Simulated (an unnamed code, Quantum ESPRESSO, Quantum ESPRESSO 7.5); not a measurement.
**Ballistic transmission: 2 layers of hexagonal BN between Cu(111) leads, 2.3 Å off each face**

Aim: the zero-bias transmission with pwcond for this junction: 2 layers of hexagonal BN between Cu(111) leads, 2.3 Å off each face.

Main program and level: Quantum ESPRESSO 7.5; plane-wave DFT, PBE, GBRV ultrasoft pseudopotentials (cross-check by the unnamed code with PAW datasets).

### Step 1. Starting point

The cell holds 16 atoms: 12 Cu, 2 B and 2 N. Its edges and angles: a = 2.574 Å, b = 2.574 Å, c = 31.047 Å, α = 90.0°, β = 90.0°, γ = 60.0°. It derives from BN. Regions: left lead, 6 atoms (6 Cu); channel, 4 atoms (2 B and 2 N); right lead, 6 atoms (6 Cu). The structure is stacked along c, and the current runs across the ab planes.

### Step 2. SCF with pw.x

One periodic cell holds a stretch of lead, the junction and more lead; the atoms stay as built.

Input file scf.in:

```
&control
  prefix = 'scf'
  outdir = './out'
  pseudo_dir = './pseudo'
  calculation = 'scf'
  tprnfor = .true.
/
&system
  ibrav = 0
  nat = 16
  ntyp = 3
  ecutwfc = 40
  ecutrho = 200
  occupations = 'smearing'
  smearing = 'mv'
  degauss = 0.01
/
&electrons
  conv_thr = 1e-07
  mixing_beta = 0.25
  electron_maxstep = 120
  mixing_mode = 'local-TF'
/
ATOMIC_SPECIES
  Cu  63.5460  cu_pbe_v1.2.uspp.F.UPF
  B   10.8100  b_pbe_v1.4.uspp.F.UPF
  N   14.0070  n_pbe_v1.2.uspp.F.UPF
CELL_PARAMETERS angstrom
  2.57386868351903 0.00000000000000 0.00000000000000
  1.28693434175952 2.22903566593269 0.00000000000000
  0.00000000000000 0.00000000000000 31.04710477835262
ATOMIC_POSITIONS crystal
  Cu  0.000000000000 0.000000000000 0.000000000000
  Cu  0.333333333000 0.333333333000 0.067689241714
  Cu  0.666666667000 0.666666667000 0.135378483427
  Cu  0.000000000000 0.000000000000 0.203067725141
  Cu  0.333333333000 0.333333333000 0.270756966855
  Cu  0.666666667000 0.666666667000 0.338446208568
  B   0.666666667000 0.666666667000 0.412527190238
  N   0.000000000000 0.000000000000 0.412527190238
  B   0.000000000000 0.000000000000 0.519783568048
  N   0.666666667000 0.666666667000 0.519783568048
  Cu  0.000000000000 0.000000000000 0.593864549718
  Cu  0.333333333000 0.333333333000 0.661553791432
  Cu  0.666666667000 0.666666667000 0.729243033145
  Cu  0.000000000000 0.000000000000 0.796932274859
  Cu  0.333333333000 0.333333333000 0.864621516573
  Cu  0.666666667000 0.666666667000 0.932310758286
K_POINTS automatic
  11 11 1 0 0 0
```

Launch:

```console
OMP_NUM_THREADS=1 mpirun -n 4 pw.x -nk 4 -in scf.in > scf.out
```

The log of the run:

```text
Program PWSCF v.7.5 starts
[citation notice left out]

     Parallel version (MPI & OpenMP), running on       4 processor cores
     Number of MPI processes:                 4
     Threads/MPI process:                     1

     MPI processes distributed on     1 nodes
[...]
Current dimensions of program PWSCF are:
     Max number of different atomic species (ntypx) = 10
     Max number of k-points (npk) =  40000
     Max angular momentum in pseudopotentials (lmaxx) =  4
     Message from routine setup:
     using ibrav=0 with symmetry is DISCOURAGED, use correct ibrav instead

     K-points division:     npool     =       4
     Subspace diagonalization in iterative solution of the eigenvalue problem:
     a serial algorithm will be used

     G-vector sticks info
     --------------------
     sticks:   dense  smooth     PW     G-vecs:    dense   smooth      PW
     Sum         313     253     85                57025    40989    7875

     Using Slab Decomposition

     bravais-lattice index     =            0
     lattice parameter (alat)  =       4.8639  a.u.
     unit-cell volume          =    1202.0461 (a.u.)^3
     number of atoms/cell      =           16
     number of atomic types    =            3
     number of electrons       =       244.00
     number of Kohn-Sham states=          146
     kinetic-energy cutoff     =      40.0000  Ry
     charge density cutoff     =     200.0000  Ry
     scf convergence threshold =      1.0E-07
     mixing beta               =       0.2500
     number of iterations used =            8  local-TF  mixing
     Exchange-correlation= SLA  PW   PBE  PBE
                           (   1   4   3   4   0   0   0)

     celldm(1)=   4.863907  celldm(2)=   0.000000  celldm(3)=   0.000000
     celldm(4)=   0.000000  celldm(5)=   0.000000  celldm(6)=   0.000000

     crystal axes: (cart. coord. in units of alat)
               a(1) = (   1.000000   0.000000   0.000000 )
               a(2) = (   0.500000   0.866025   0.000000 )
               a(3) = (   0.000000   0.000000  12.062428 )

     reciprocal axes: (cart. coord. in units 2 pi/alat)
               b(1) = (  1.000000 -0.577350  0.000000 )
               b(2) = (  0.000000  1.154701  0.000000 )
               b(3) = (  0.000000  0.000000  0.082902 )

     PseudoPot. # 1 for Cu read from file:
     ./pseudo/cu_pbe_v1.2.uspp.F.UPF
     Pseudo is Ultrasoft + core correction, Zval = 19.0
     Generated by new atomic code, or converted to UPF format
     Using radial grid of  867 points,  6 beta functions with:
                l(1) =   0
                l(2) =   0
                l(3) =   1
                l(4) =   1
                l(5) =   2
                l(6) =   2
     Q(r) pseudized with  8 coefficients,  rinner =    1.150   1.150   1.150
                                                       1.150   1.150

     PseudoPot. # 2 for B  read from file:
     ./pseudo/b_pbe_v1.4.uspp.F.UPF
     Pseudo is Ultrasoft + core correction, Zval =  3.0
     Generated by new atomic code, or converted to UPF format
     Using radial grid of  781 points,  4 beta functions with:
                l(1) =   0
                l(2) =   0
                l(3) =   1
                l(4) =   1
     Q(r) pseudized with  8 coefficients,  rinner =    1.100   1.100   1.100

     PseudoPot. # 3 for N  read from file:
     ./pseudo/n_pbe_v1.2.uspp.F.UPF
     Pseudo is Ultrasoft + core correction, Zval =  5.0
     Generated by new atomic code, or converted to UPF format
     Using radial grid of  729 points,  4 beta functions with:
                l(1) =   0
                l(2) =   0
                l(3) =   1
                l(4) =   1
     Q(r) pseudized with  8 coefficients,  rinner =    0.900   0.900   0.900

     atomic species   valence    mass     pseudopotential
     Cu               19.00    63.54600     Cu( 1.00)
     B                 3.00    10.81000     B ( 1.00)
     N                 5.00    14.00700     N ( 1.00)

      6 Sym. Ops. (no inversion) found

   Cartesian axes

     site n.     atom                  positions (alat units)
         1        Cu     tau(   1) = (   0.0000000   0.0000000   0.0000000  )
         2        Cu     tau(   2) = (   0.5000000   0.2886751   0.8164966  )
         3        Cu     tau(   3) = (   1.0000000   0.5773503   1.6329932  )
         4        Cu     tau(   4) = (   0.0000000   0.0000000   2.4494897  )
         5        Cu     tau(   5) = (   0.5000000   0.2886751   3.2659863  )
         6        Cu     tau(   6) = (   1.0000000   0.5773503   4.0824829  )
         7        B      tau(   7) = (   1.0000000   0.5773503   4.9760794  )
         8        N      tau(   8) = (   0.0000000   0.0000000   4.9760794  )
         9        B      tau(   9) = (   0.0000000   0.0000000   6.2698517  )
        10        N      tau(  10) = (   1.0000000   0.5773503   6.2698517  )
        11        Cu     tau(  11) = (   0.0000000   0.0000000   7.1634482  )
        12        Cu     tau(  12) = (   0.5000000   0.2886751   7.9799447  )
        13        Cu     tau(  13) = (   1.0000000   0.5773503   8.7964413  )
        14        Cu     tau(  14) = (   0.0000000   0.0000000   9.6129379  )
        15        Cu     tau(  15) = (   0.5000000   0.2886751  10.4294345  )
        16        Cu     tau(  16) = (   1.0000000   0.5773503  11.2459311  )

     number of k points=    16  Marzari-Vanderbilt smearing, width (Ry)=  0.0100
                       cart. coord. in units 2pi/alat
        k(    1) = (   0.0000000   0.0000000   0.0000000), wk =   0.0165289
        k(    2) = (   0.0000000   0.1049728   0.0000000), wk =   0.0991736
        k(    3) = (   0.0000000   0.2099456   0.0000000), wk =   0.0991736
        k(    4) = (   0.0000000   0.3149183   0.0000000), wk =   0.0991736
        k(    5) = (   0.0000000   0.4198911   0.0000000), wk =   0.0991736
        k(    6) = (   0.0000000   0.5248639   0.0000000), wk =   0.0991736
        k(    7) = (   0.0909091   0.1574592   0.0000000), wk =   0.0991736
        k(    8) = (   0.0909091   0.2624319   0.0000000), wk =   0.1983471
        k(    9) = (   0.0909091   0.3674047   0.0000000), wk =   0.1983471
        k(   10) = (   0.0909091   0.4723775   0.0000000), wk =   0.1983471
[...]
k(   16) = (   0.2727273  -0.5773503   0.0000000), wk =   0.0991736

     Dense  grid:    57025 G-vectors     FFT dimensions: (  24,  24, 270)

     Smooth grid:    40989 G-vectors     FFT dimensions: (  20,  20, 240)

     Estimated max dynamical RAM per process >     190.88 MB

     Estimated total dynamical RAM >     721.75 MB

[...]
k = 0.0000 0.2099 0.0000 (  5097 PWs)   bands (ev):

   -98.3361 -98.3360 -98.0660 -98.0660 -98.0406 -98.0358 -98.0301 -98.0295
   -98.0256 -98.0256 -98.0197 -98.0197 -55.7966 -55.7966 -55.6839 -55.6839
   -55.6671 -55.6671 -55.4653 -55.4650 -55.4603 -55.4474 -55.4442 -55.4433
   -55.4363 -55.4266 -55.4266 -55.4259 -55.4155 -55.4137 -55.4058 -55.4050
   -55.4029 -55.4016 -55.4010 -55.3981 -55.3953 -55.3928 -55.3898 -55.3876
   -55.3865 -55.3848 -55.3844 -55.3844 -55.3767 -55.3749 -55.3749 -55.3748
    -5.6250  -5.4971   5.5657   6.0581   6.2861   6.5444   6.7572   7.2268
     7.4256   7.4899   7.6228   8.2066   8.6736   8.7200   8.7473   9.2368
     9.5681   9.8141   9.9312  10.0123  10.8603  10.8844  10.9453  11.0139
    11.0411  11.0504  11.0980  11.1188  11.1686  11.2136  11.2387  11.2805
    11.3085  11.3290  11.4138  11.4643  11.5037  11.5691  11.5905  11.6323
    11.6347  11.6575  11.6758  11.6938  11.7064  11.7237  11.7475  11.7898
    11.8086  11.8273  11.8622  11.8732  11.8908  11.9140  11.9512  11.9568
    11.9900  11.9978  12.0698  12.0796  12.1560  12.1878  12.2446  12.3153
    12.3279  12.4007  12.4613  12.4676  12.5335  12.6341  12.6435  12.7417
    12.8387  12.8968  12.9284  13.2530  13.6709  14.3407  15.0225  16.2410
    16.3418  19.1236  19.3123  20.3761  21.2431  21.2574  21.6599  22.4297
    22.6878  24.2602  24.3808  24.4376  24.7350  26.1451  26.3994  27.7281
    27.7999  27.9617

          k = 0.0000 0.3149 0.0000 (  5120 PWs)   bands (ev):

   -98.3337 -98.3337 -98.0636 -98.0636 -98.0375 -98.0335 -98.0276 -98.0273
   -98.0231 -98.0230 -98.0180 -98.0179 -55.7938 -55.7938 -55.7053 -55.7053
   -55.6725 -55.6725 -55.4671 -55.4670 -55.4589 -55.4588 -55.4551 -55.4482
   -55.4435 -55.4389 -55.4333 -55.4320 -55.4320 -55.4286 -55.4236 -55.4221
   -55.4206 -55.4149 -55.4084 -55.4079 -55.4011 -55.4009 -55.3954 -55.3933
   -55.3930 -55.3901 -55.3894 -55.3894 -55.3800 -55.3795 -55.3794 -55.3787
    -4.9270  -4.8128   5.4826   5.5378   6.6112   7.2016   7.4642   7.6680
     7.8601   7.9931   8.0243   8.2381   8.5587   9.0191   9.3819   9.7611
    10.0171  10.1732  10.2949  10.3949  10.5533  10.5793  10.6187  10.6911
    10.7796  10.8900  10.9947  11.0321  11.0666  11.1144  11.1489  11.2103
    11.2431  11.2833  11.3601  11.4376  11.5317  11.5842  11.6389  11.6416
    11.6500  11.6645  11.6742  11.7080  11.7172  11.7967  11.7989  11.8757
    11.8955  11.9846  12.0270  12.0557  12.1034  12.1565  12.2172  12.2272
    12.2329  12.2833  12.3015  12.3332  12.3399  12.3665  12.3999  12.4122
    12.4549  12.5118  12.5608  12.5981  12.6169  12.6581  12.7576  12.8567
    12.8770  12.9180  13.3013  13.8056  14.4249  15.2655  16.1196  17.1917
    17.7262  18.7714  19.3207  20.2232  20.5335  21.0353  21.6816  22.8317
    23.1428  23.6864  24.0738  24.2665  24.6001  24.8831  25.3424  25.6211
    25.8227  26.3393

          k = 0.0000 0.4199 0.0000 (  5128 PWs)   bands (ev):

   -98.3316 -98.3315 -98.0615 -98.0615 -98.0346 -98.0315 -98.0254 -98.0252
   -98.0206 -98.0206 -98.0165 -98.0165 -55.7912 -55.7912 -55.7248 -55.7248
   -55.6775 -55.6774 -55.4851 -55.4851 -55.4644 -55.4625 -55.4609 -55.4600
   -55.4547 -55.4515 -55.4437 -55.4418 -55.4385 -55.4371 -55.4371 -55.4364
   -55.4283 -55.4172 -55.4136 -55.4098 -55.4064 -55.4039 -55.4007 -55.3979
   -55.3974 -55.3950 -55.3939 -55.3937 -55.3841 -55.3837 -55.3837 -55.3828
    -4.0864  -3.9959   3.7431   3.7926   7.4192   7.4528   7.8545   8.3896
     8.7771   8.8665   9.0139   9.1750   9.3500   9.5370   9.6944   9.8564
    10.0262  10.1539  10.2521  10.3190  10.3298  10.4046  10.4173  10.4887
    10.5649  10.6967  10.8489  11.0161  11.1971  11.2780  11.3182  11.3745
    11.4309  11.5145  11.5235  11.5499  11.5533  11.5610  11.5670  11.6275
    11.6718  11.7298  11.7342  11.8537  11.8690  11.9961  12.0243  12.1348
    12.1456  12.2860  12.3031  12.3745  12.4148  12.4794  12.5013  12.5685
    12.6310  12.6496  12.6543  12.6573  12.6827  12.6985  12.7171  12.7441
    12.7547  12.7714  12.7822  12.7933  12.8619  12.8831  12.9057  12.9237
    12.9448  13.2861  13.9054  14.5805  15.3724  16.0558  16.9067  17.0959
    17.8548  18.6208  19.4875  19.7546  20.0139  20.2427  20.5113  20.8744
    21.3512  21.8241  22.1531  22.4299  22.7665  23.1095  23.4961  24.2477
    24.3993  24.8488

          k = 0.0000 0.5249 0.0000 (  5132 PWs)   bands (ev):

   -98.3303 -98.3302 -98.0601 -98.0601 -98.0327 -98.0305 -98.0240 -98.0240
   -98.0191 -98.0191 -98.0157 -98.0157 -55.7897 -55.7897 -55.7364 -55.7364
   -55.6804 -55.6804 -55.4964 -55.4964 -55.4755 -55.4701 -55.4679 -55.4665
   -55.4634 -55.4607 -55.4545 -55.4533 -55.4400 -55.4400 -55.4387 -55.4385
   -55.4217 -55.4169 -55.4132 -55.4096 -55.4085 -55.4063 -55.4037 -55.4016
   -55.4009 -55.3978 -55.3973 -55.3966 -55.3870 -55.3863 -55.3862 -55.3856
    -3.3973  -3.3468   2.5809   2.6224   7.1098   7.1445   8.9192   9.2376
     9.4640   9.5448   9.6734   9.6975   9.7057   9.7644   9.8030   9.8525
     9.9344  10.0514  10.1275  10.1731  10.1859  10.2544  10.2616  10.3473
    10.4658  10.6089  10.8128  11.0035  11.2059  11.3008  11.3883  11.4376
    11.4628  11.4818  11.4911  11.5090  11.5727  11.5828  11.6379  11.6836
    11.8200  11.8487  11.9292  11.9792  12.1517  12.1827  12.2647  12.3297
    12.4984  12.4990  12.6066  12.6226  12.6267  12.6702  12.7668  12.7770
    12.8346  12.8555  12.8578  12.8617  12.8775  12.8946  12.9100  12.9246
    12.9287  12.9388  12.9700  13.0024  13.2140  13.5442  13.8820  14.1869
    14.4086  14.5976  14.8257  15.2614  15.4145  15.9956  16.1760  16.6628
    16.7244  16.8885  18.3149  18.5197  18.7969  19.2893  19.6046  19.9841
    20.3883  21.0363  21.5074  21.7111  22.0686  22.3968  22.6758  23.2265
    23.8010  24.2345

[...]
the Fermi energy is    14.4599 ev

!    total energy              =   -4898.68904892 Ry
     estimated scf accuracy    <       0.00000010 Ry
     smearing contrib. (-TS)   =       0.00057518 Ry
     internal energy E=F+TS    =   -4898.68962409 Ry

     The total energy is F=E-TS. E is the sum of the following terms:
     one-electron contribution =   -8800.18286322 Ry
     hartree contribution      =    4536.40758673 Ry
     xc contribution           =    -482.52166877 Ry
     ewald contribution        =    -152.39267884 Ry

     convergence has been achieved in  29 iterations

     Forces acting on atoms (cartesian axes, Ry/au):

     atom    1 type  1   force =     0.00000000    0.00000000    0.00152575
     atom    2 type  1   force =     0.00000000    0.00000000   -0.00068447
     atom    3 type  1   force =     0.00000000    0.00000000    0.00177384
     atom    4 type  1   force =     0.00000000    0.00000000    0.00087963
     atom    5 type  1   force =     0.00000000    0.00000000    0.00110684
     atom    6 type  1   force =     0.00000000    0.00000000   -0.04408729
     atom    7 type  2   force =     0.00000000    0.00000000   -0.00851230
     atom    8 type  3   force =     0.00000000    0.00000000    0.04507996
     atom    9 type  2   force =     0.00000000    0.00000000    0.00839361
     atom   10 type  3   force =     0.00000000    0.00000000   -0.04509084
     atom   11 type  1   force =     0.00000000    0.00000000    0.04409586
     atom   12 type  1   force =     0.00000000    0.00000000   -0.00107069
     atom   13 type  1   force =     0.00000000    0.00000000   -0.00087306
     atom   14 type  1   force =     0.00000000    0.00000000   -0.00174835
     atom   15 type  1   force =     0.00000000    0.00000000    0.00071658
     atom   16 type  1   force =     0.00000000    0.00000000   -0.00150508

     Total force =     0.090067     Total SCF correction =     0.003444

[...]
=------------------------------------------------------------------------------=
   JOB DONE.
=------------------------------------------------------------------------------=
```

The job ended after 4.2 min (4 MPI ranks of Arm Neoverse V1, shared host; peak memory 0.88 GiB).

Read from the output:

* free energy: -66650.0599 eV
* Fermi energy: 14.46 eV

The program's own clock; routines nest. Time by routine:

| routine | wall time (s) | calls |
| --- | --- | --- |
| PWSCF | 253.4 | 1 |
| electrons | 248.4 | 1 |
| c_bands | 223.6 | 29 |
| cegterg | 204 | 116 |
| h_psi | 80.27 | 517 |
| fftw | 39.66 | 97624 |
| vloc_psi | 38.47 | 517 |
| calbec | 30.56 | 649 |
| s_psi | 20.81 | 517 |
| h_psi:calbec | 20.77 | 517 |
| add_vuspsi | 20.77 | 517 |
| sum_band | 19.41 | 29 |
| cdiaghg | 14.29 | 513 |
| init_run | 3.3 | 1 |

The run needed 29 iterations to bring the estimated error under 1e-07 Ry; the largest force on any atom, held or free, is 1.16 eV/Å.

[end of part 1 of 3]

[Logs are printed without paths, hosts, clocks, repeated set-up lines and the standing remarks that a program may print on its own settings, such as how far it seeks lower states.]

[Hosts, paths, dates, database ids (printed as entryN), source tags and the programs' standing remarks are cut or masked in the printed files.]

[Maps of the electrostatic potential energy from the unnamed code leave out the sawtooth potential of an applied field or a dipole correction, so their vacuum need not be flat; planar profiles and work functions include it.]
